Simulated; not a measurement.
**1 ML Cr on Rh(111), hcp site, 2 substrate layers: which magnetic order is lowest**

Does 1 ML Cr on Rh(111), hcp site, 2 substrate layers prefer parallel or opposed moments?

Calculated with an electronic-structure code; PBE; plane-wave spin-polarised DFT, collinear, PAW, relaxation of atoms; PAW set soft_1.

In doubt: warnings of the run leave room for a lower electronic state (step 2), so energies may not be the lowest and differences between runs may mislead.

### Step 1. Set-up

The cell holds 3 atoms: 2 Rh and 1 Cr. Its edges and angles: a = 2.684 Å, b = 2.684 Å, c = 18.307 Å, α = 90.0°, β = 90.0°, γ = 120.0°. pseudomorphic film on the measured substrate lattice, hard-sphere layer spacings, unrelaxed, 14 A of vacuum. Vacuum lies along c.

### Step 2. A first, coarse relaxation

The free atoms are relaxed at fixed cell.

Input file input.yaml:

```yaml
crystal:
  lattice:
    - [2.683965, 0.0, 0.0]
    - [-1.341983, 2.324382, 0.0]
    - [0.0, 0.0, 18.30653]
  atoms:
    - { symbol: Rh, position: [0.0, 0.0, 0.382377] }
    - { symbol: Rh, position: [0.666667, 0.333333, 0.502086] }
    - { symbol: Cr, position: [0.0, 0.0, 0.617623], spin: 2.5 }
magnetization:
  spin_polarized: true
kpoints:
  mp_grid: { grid: [12, 12, 1] }
hamiltonian:
  xc: pbe
  pseudopotentials: { kind: paw, paw: { folder: soft_1 } }
scf:
  occupations: { method: fermi_dirac, width: 0.1 }
  lower_state_search: "off"
relax:
  adjacent_minimum: "off"
  f_tol: 0.05
  max_steps: 40
```

Command:

```sh
$ dft run input.yaml --threads 4 --pin off --max-ram 8192MiB --backend cpu --events-out ev --progress --plain --runs-dir out
```

Numbers of over 12 decimals in the logs are rounded to 6 here.

Output:

```text
Warning: the atoms were moved onto the symmetric positions of the space group found under crystal.symmetry.tolerance 1.0e-5 (fractional; no operation is sought that the atoms, as they stand in a round, miss by more than twice it, and no atom is moved by as much as it), and the run uses the moved positions. Before a round's move an operation carried an atom to 1.79e-6 Å from where it should land, the largest such dist [...]
Engine: dft, aarch64-unknown-linux-gnu
Pseudopotentials: kind: paw
Pseudopotential: Rh, paw, valence charge 17, recommended cutoff 420 eV (normal), soft_1/Rh.paw
Pseudopotential: Cr, paw, valence charge 14, recommended cutoff 420 eV (normal), soft_1/Cr.paw
Functional definition: PBE
  parameter kappa = 0.804
  parameter beta = 0.066725
  exchange = pbe_x(kappa = kappa, mu = beta*pi^2/3)
  correlation = pbe_c(beta = beta)
Crystal: 3 atoms, lattice volume = 114.206 Å³
Basis set: ecut = 420 eV, 2275 PW (Γ), exchange–correlation on 36×36×250 points (8 copies of the dense FFT grid, shifted against one another)
Bands: 31, of which v1, the nominal top of the filled ones, is band 24 counted from 1 (23 counted from 0)
Symmetry: 6 space group operations
Space group: P3m1 (ITA 156), of the structure as read, at distance tolerance 4.9e-5 Å
Magnetic group: BNS 156.49 (UNI 1279), of the structure as read, at distance tolerance 4.9e-5 Å
k-points: 19 of 144 (time reversal used)
Non-local potential: Rh, projectors of the file, l = 0: 3, l = 1: 2, l = 2: 2, l = 3: 1
Non-local potential: Cr, projectors of the file, l = 0: 3, l = 1: 2, l = 2: 3, l = 3: 1
PAW form: soft (Blöchl's): semilocal exchange-correlation on the pseudo side does not see the compensation charge
PAW one-centre angular grid: Rh, 590 points (default); XC on 64 Gauss nodes
PAW one-centre angular grid: Cr, 590 points (default); XC on 64 Gauss nodes
Initial density: superposition of atomic densities (neutral atoms: chi_scale 0, normalization atom)
Starting moments: Σ|m| = 2.5 μB on 1 of 3 sites
Initial wavefunctions: pseudopotential atomic-orbital guess
Functional: x = pbe(κ = 0.804, μ = 0.219515), c = pbe(β = 0.066725)
SCF iter   1: F=—  HF=-16183.957358 eV  |F-HF|=—  |Δ(HF+E_count)|=         —  Δρ=1.00e-1 (↑1.00e-1 ↓2.65e-2)  dr2=4.99e1  dr2_m=1.86e0  M=1.522 μB ∫|m|=1.826 μB  β_m=0.30  ethr=3.10e-3  ⟨swp⟩=7.9  Hψ=5515  notcnv=0
preconditioner: auto → LDOS  [metal: Δε(μ)=0.083 eV  Ē_g=5.812 eV  σ=0.100 eV  W_gap=0.20  n_scr=12 (ndim 8)  ℏωp=17.0 eV  f_vac=0.561  D(μ)=4.10/eV (n_scr^D=14)]
spin=Collinear: LDOS preconditioning applied to the charge; magnetization (m = ρ↑ − ρ↓) channel mixes plain (no charge-response kernel on spin).
SCF iter   2: F=—  HF=-16181.628896 eV  |F-HF|=—  |Δ(HF+E_count)|=    2.33e0  Δρ=4.09e-2 (↑4.09e-2 ↓1.45e-2)  dr2=9.11e0  dr2_m=4.23e-1  M=1.698 μB ∫|m|=2.059 μB  β_m=0.30  ethr=3.10e-3  ⟨swp⟩=2.6  Hψ=2666  notcnv=0  defer=4
SCF iter   3: F=—  HF=-16181.356550 eV  |F-HF|=—  |Δ(HF+E_count)|=   2.72e-1  Δρ=1.75e-2 (↑8.76e-3 ↓1.75e-2)  dr2=1.06e0  dr2_m=8.71e-2  M=1.771 μB ∫|m|=2.156 μB  β_m=0.30  ethr=3.10e-3  ⟨swp⟩=2.1  Hψ=1946  notcnv=0  defer=4
SCF iter   4: F=—  HF=-16181.390526 eV  |F-HF|=—  |Δ(HF+E_count)|=   3.40e-2  Δρ=1.58e-2 (↑1.58e-2 ↓9.59e-3)  dr2=3.11e-1  dr2_m=1.37e-1  M=1.590 μB ∫|m|=2.037 μB  β_m=0.30  ethr=2.20e-3  ⟨swp⟩=2.2  Hψ=1601  notcnv=0
SCF iter   5: F=—  HF=-16181.405622 eV  |F-HF|=—  |Δ(HF+E_count)|=   1.51e-2  Δρ=9.81e-3 (↑8.96e-3 ↓9.81e-3)  dr2=7.09e-2  dr2_m=8.90e-2  M=1.504 μB ∫|m|=2.000 μB  β_m=0.30  ethr=6.47e-4  ⟨swp⟩=2.0  Hψ=1635  notcnv=0
SCF iter   6: F=—  HF=-16181.421091 eV  |F-HF|=—  |Δ(HF+E_count)|=   1.55e-2  Δρ=8.92e-3 (↑7.19e-3 ↓8.92e-3)  dr2=5.62e-2  dr2_m=6.65e-2  M=1.427 μB ∫|m|=1.965 μB  β_m=0.30  ethr=1.48e-4  ⟨swp⟩=1.8  Hψ=1570  notcnv=0
[...]
SCF iter  31: F=-16181.539379 eV  HF=-16181.539385 eV  |F-HF|=6.31e-6  |Δ(HF+E_count)|=   1.38e-5  Δρ=3.60e-5 (↑3.41e-5 ↓3.60e-5)  dr2=8.76e-6  dr2_m=7.23e-7  M=0.003 μB ∫|m|=0.015 μB  β_m=0.79  ethr=4.26e-8  ⟨swp⟩=2.3  Hψ=4435  notcnv=0
iter 32 did not close the SCF: its close was put off for a magnetic moment that had not settled (scf_convergence_deferred on its scf_iter line)
SCF iter  32: F=-16181.539384 eV  HF=-16181.539388 eV  |F-HF|=3.61e-6  |Δ(HF+E_count)|=   2.82e-6  Δρ=2.16e-5 (↑1.64e-5 ↓2.16e-5)  dr2=4.23e-6  dr2_m=1.48e-7  M=0.006 μB ∫|m|=0.009 μB  β_m=0.65  ethr=1.83e-8  ⟨swp⟩=2.0  Hψ=3792  notcnv=0
iter 33 did not close the SCF: its close was put off for a magnetic moment that had not settled (scf_convergence_deferred on its scf_iter line)
SCF iter  33: F=-16181.539388 eV  HF=-16181.539388 eV  |F-HF|=1.76e-7  |Δ(HF+E_count)|=   2.58e-7  Δρ=1.26e-5 (↑7.68e-6 ↓1.26e-5)  dr2=3.52e-7  dr2_m=7.67e-8  M=0.002 μB ∫|m|=0.004 μB  β_m=0.68  ethr=8.82e-9  ⟨swp⟩=1.8  Hψ=3542  notcnv=0
iter 34 did not close the SCF: its close was put off for a magnetic moment that had not settled (scf_convergence_deferred on its scf_iter line)
SCF iter  34: F=-16181.539388 eV  HF=-16181.539388 eV  |F-HF|=3.41e-9  |Δ(HF+E_count)|=   2.00e-7  Δρ=6.14e-6 (↑6.07e-6 ↓6.14e-6)  dr2=5.73e-8  dr2_m=3.42e-8  M=0.002 μB ∫|m|=0.003 μB  β_m=0.84  ethr=7.33e-10  ⟨swp⟩=1.0  Hψ=3100  notcnv=0
SCF iter  35: F=-16181.539388 eV  HF=-16181.539388 eV  |F-HF|=3.14e-8  |Δ(HF+E_count)|=   1.38e-7  Δρ=4.57e-6 (↑3.63e-6 ↓4.57e-6)  dr2=4.81e-8  dr2_m=6.71e-9  M=0.001 μB ∫|m|=0.002 μB  ethr=1.19e-10  ⟨swp⟩=1.0  Hψ=3748  notcnv=0
WARN: the starting moments were not kept: the SCF closed with an absolute magnetisation of 1.7e-3 μB, where they sum to 2.5 μB in size (1 site). That is at most 0.1 of that sum. Measured as dr2_m measures the in/out step, that magnetisation stands 7.3e-7 eV from none, at or under the dr2_threshold of 6.3e-5 eV: it is no larger than a step whose dr2_m would equal this threshold. The system may hold no moment; this SCF [...]
SCF 1 converged in 35 iterations: F = -16181.539388 eV  dr2 = 4.81e-8
[...]
relax step   1: F+E_penalty+E_count = -16181.53938845 eV  Δ(F+E_penalty+E_count) = +0.000e0 eV  max|allowed force component| = 1.334e0 eV/Å  Δτ_max = 0.0000 Å  (35 SCF iters, dr2 threshold 6.25e-5 eV, accepted)
[...]
relax step   2: F+E_penalty+E_count = -16181.63778165 eV  Δ(F+E_penalty+E_count) = -9.839e-2 eV  max|allowed force component| = 8.653e-2 eV/Å  Δτ_max = 0.0833 Å  (11 SCF iters, dr2 threshold 1.00e-4 eV, accepted)
[...]
relax step   4: F+E_penalty+E_count = -16181.63840888 eV  Δ(F+E_penalty+E_count) = -3.638e-4 eV  max|allowed force component| = 1.406e-3 eV/Å  Δτ_max = 0.0079 Å  (12 SCF iters, accepted)
SCF converged after 12 iterations
Magnetization: 0.0001 μB (24.0000 up, 24.0000 down)
Absolute magnetization: 0.0001 μB (∫|ρ↑−ρ↓|, with the PAW one-centre terms)
Spin contamination: 0.0000 ħ² per cell (⟨S²⟩ above its minimum at these occupations)
Per-site moments (μB) at R_I (Å): [(5.7203369232287575e-5, 1.107136), (1.8198732974165203e-5, 1.031259), (-8.558433515292913e-6, 1.031259)]
Free energy (F): -16181.638409 eV
Harris-Foulkes:  -16181.638409 eV  (|F-HF|=1.76e-10)
Internal energy: -16181.466845 eV  (E = F + TS)
E sigma→0 (E₀):  -16181.552627 eV
Entropy (-TS):   -0.171564 eV (-57.188 meV/atom)
Fermi energy:    4.091460 eV
--- Per-component energies (eV) ---
  E_band       = -1137.737307
  E_kinetic    = 1373.686278
  E_local      = -50091.911828  (includes V_loc(G=0)·N_el)
  E_nonlocal   = 641.113574
  E_hartree    = 24219.617262
  E_xc         = -516.574326
  E_vxc        = -649.937410  (∫ρ·V_xc dr)
  E_paw        = -8426.487700  (= ΣΔE_a)
  E_vpaw       = -849.923392  (= ΣTr[D̂ρ^β])
  E_aug_tail   = 0.001096  (compensation charges beyond the density's cutoff)
  E_ewald      = 16619.088799
  E_smearing   = -0.171564  (= −TS)
  E_closure    = -0.000000  (closes the sum)
  Σ components = -16181.638409   (vs F -16181.638409, Δ=0.00e0)
--- Forces (eV/Å), atoms counted from 1 ---
  atom   1  Rh     0.00000000    -0.00000000    -0.00140505
  atom   2  Rh     0.00000000    -0.00000000     0.00114717
  atom   3  Cr    -0.00000000    -0.00000000     0.00026054
  max |Σ_I F_I| component: 2.66e-6 eV/Å
--- Relaxed structure (4 steps of the walk, 4 accepted, 0 SCFs on fresh bases) ---
  F+E_penalty+E_count = -16181.63840888 eV   max|allowed force component| = 1.406e-3 eV/Å
  atoms:
    - { symbol: Rh, position: [2.0559673376566003e-17, 1.2295116087109986e-17, 0.382538] }
    - { symbol: Rh, position: [0.666667, 0.333333, 0.506190] }
    - { symbol: Cr, position: [2.0559673654119388e-17, 1.3412531392724155e-17, 0.613357] }
```

It took 58 s on 4 threads of Arm Neoverse N1, shared host; peak memory 0.43 GiB; 3.7 min of CPU time.

Relaxation path:

| step | energy less that of the first step (eV) | largest force component (eV/Å) |
| --- | --- | --- |
| 1 | 0.0000 | 1.3338 |
| 2 | -0.0984 | 0.0865 |
| 3 | -0.0987 | 0.0629 |
| 4 | -0.0990 | 0.0014 |

Forces are held to the 6 operations that the run works with; a distortion that breaks them can't arise in this run.

The atoms that moved most (Å):

| atom | dx | dy | dz | length |
| --- | --- | --- | --- | --- |
| Cr3 | 0.000 | 0.000 | -0.078 | 0.078 |
| Rh2 | 0.000 | 0.000 | 0.075 | 0.075 |

The relaxed structure:

```xyz
3
Lattice="2.6840 0.0000 0.0000 -1.3420 2.3244 0.0000 0.0000 0.0000 18.3065" Properties=species:S:1:pos:R:3
Rh    0.0000    0.0000    7.0029
Rh    1.3420    0.7748    9.2666
Cr    0.0000    0.0000   11.2284
```

The relaxation ends 33 meV an atom lower, with a largest force component of 0.0014 eV/Å.

### Step 3. Relaxing the structure

The relaxation goes on from the geometry reached so far.

input.yaml, the sections that differ from step 2:

```yaml
crystal:
  lattice:
    - [2.68396507, 2.9e-07, 0.0]
    - [-1.34198279, 2.32438179, 0.0]
    - [0.0, 0.0, 18.30653]
  atoms:
    - { symbol: Rh, position: [0.0, 0.0, 0.3825383] }
    - { symbol: Rh, position: [0.66666667, 0.33333333, 0.50619027] }
    - { symbol: Cr, position: [0.0, 0.0, 0.61335743], spin: 2.5 }
kpoints:
  mp_grid: { grid: [16, 16, 1] }
relax:
  adjacent_minimum: "off"
  f_tol: 0.01
  max_steps: 60
# magnetization, hamiltonian, scf: as in step 2
```

Output:

```text
[...]
Crystal: 3 atoms, lattice volume = 114.206 Å³
Basis set: ecut = 420 eV, 2275 PW (Γ), exchange–correlation on 36×36×250 points (8 copies of the dense FFT grid, shifted against one another)
Bands: 31, of which v1, the nominal top of the filled ones, is band 24 counted from 1 (23 counted from 0)
Symmetry: 6 space group operations
[...]
k-points: 30 of 256 (time reversal used)
[...]
Starting moments: Σ|m| = 2.5 μB on 1 of 3 sites
[...]
SCF iter   1: F=—  HF=-16183.878973 eV  |F-HF|=—  |Δ(HF+E_count)|=         —  Δρ=9.76e-2 (↑9.76e-2 ↓2.54e-2)  dr2=4.12e1  dr2_m=1.87e0  M=1.466 μB ∫|m|=1.802 μB  β_m=0.30  ethr=3.10e-3  ⟨swp⟩=8.0  Hψ=8797  notcnv=0
[...]
SCF iter  32: F=-16181.632674 eV  HF=-16181.632674 eV  |F-HF|=1.32e-8  |Δ(HF+E_count)|=   9.82e-9  Δρ=2.00e-6 (↑1.76e-6 ↓2.00e-6)  dr2=1.55e-8  dr2_m=1.30e-9  M=-0.316 μB ∫|m|=0.363 μB  ethr=3.32e-11  ⟨swp⟩=1.0  Hψ=6073  notcnv=0
SCF 1 converged in 32 iterations: F = -16181.632674 eV  dr2 = 1.55e-8
[...]
relax step   1: F+E_penalty+E_count = -16181.63267418 eV  Δ(F+E_penalty+E_count) = +0.000e0 eV  max|allowed force component| = 2.816e-2 eV/Å  Δτ_max = 0.0000 Å  (32 SCF iters, dr2 threshold 2.50e-6 eV, accepted)
[...]
relax step   2: F+E_penalty+E_count = -16181.63272263 eV  Δ(F+E_penalty+E_count) = -4.845e-5 eV  max|allowed force component| = 1.144e-2 eV/Å  Δτ_max = 0.0044 Å  (15 SCF iters, accepted)
[...]
relax step   3: F+E_penalty+E_count = -16181.63273625 eV  Δ(F+E_penalty+E_count) = -1.362e-5 eV  max|allowed force component| = 1.696e-4 eV/Å  Δτ_max = 0.0015 Å  (13 SCF iters, accepted)
SCF converged after 13 iterations
Magnetization: -0.3001 μB (23.8499 up, 24.1501 down)
Absolute magnetization: 0.3451 μB (∫|ρ↑−ρ↓|, with the PAW one-centre terms)
[...]
Per-site moments (μB) at R_I (Å): [(-0.247032, 1.107136), (-0.054993, 1.031558), (0.015635, 1.031558)]
Free energy (F): -16181.632736 eV
[...]
Internal energy: -16181.461605 eV  (E = F + TS)
E sigma→0 (E₀):  -16181.547171 eV
Entropy (-TS):   -0.171131 eV (-57.044 meV/atom)
Fermi energy:    4.083813 eV
[...]
--- Forces (eV/Å), atoms counted from 1 ---
  atom   1  Rh     0.00000000     0.00000000    -0.00003409
  atom   2  Rh     0.00000000     0.00000000     0.00016335
  atom   3  Cr     0.00000000     0.00000000    -0.00014796
  max |Σ_I F_I| component: 1.87e-5 eV/Å
--- Relaxed structure (3 steps of the walk, 3 accepted, 0 SCFs on fresh bases) ---
  F+E_penalty+E_count = -16181.63273625 eV   max|allowed force component| = 1.696e-4 eV/Å
  atoms:
    - { symbol: Rh, position: [2.0582688328150243e-17, -6.177106790577566e-17, 0.382696] }
    - { symbol: Rh, position: [0.666667, 0.333333, 0.506086] }
    - { symbol: Cr, position: [2.0551857518513543e-17, -6.164774470211369e-17, 0.613304] }
```

Wall time 63 s (4 threads); peak memory 0.47 GiB.

Hardly anything moved in the relaxation; the energy changed by under 0.2 meV an atom.

(Continued in part 2 of 2.)

[Logs and program files are shortened in this print: banners, set-up blocks, solver, clock and traceback lines can be left out without a mark of their own.]

[Logs are printed without paths, hosts, clocks, repeated set-up lines and the standing remarks that a program may print on its own settings, such as how far it seeks lower states.]

[Hosts, paths, dates, database ids (printed as entryN), source tags and the programs' standing remarks are cut or masked in the printed files.]

[Where a cell is said to come from a database of computed structures, the database is the Materials Project.]
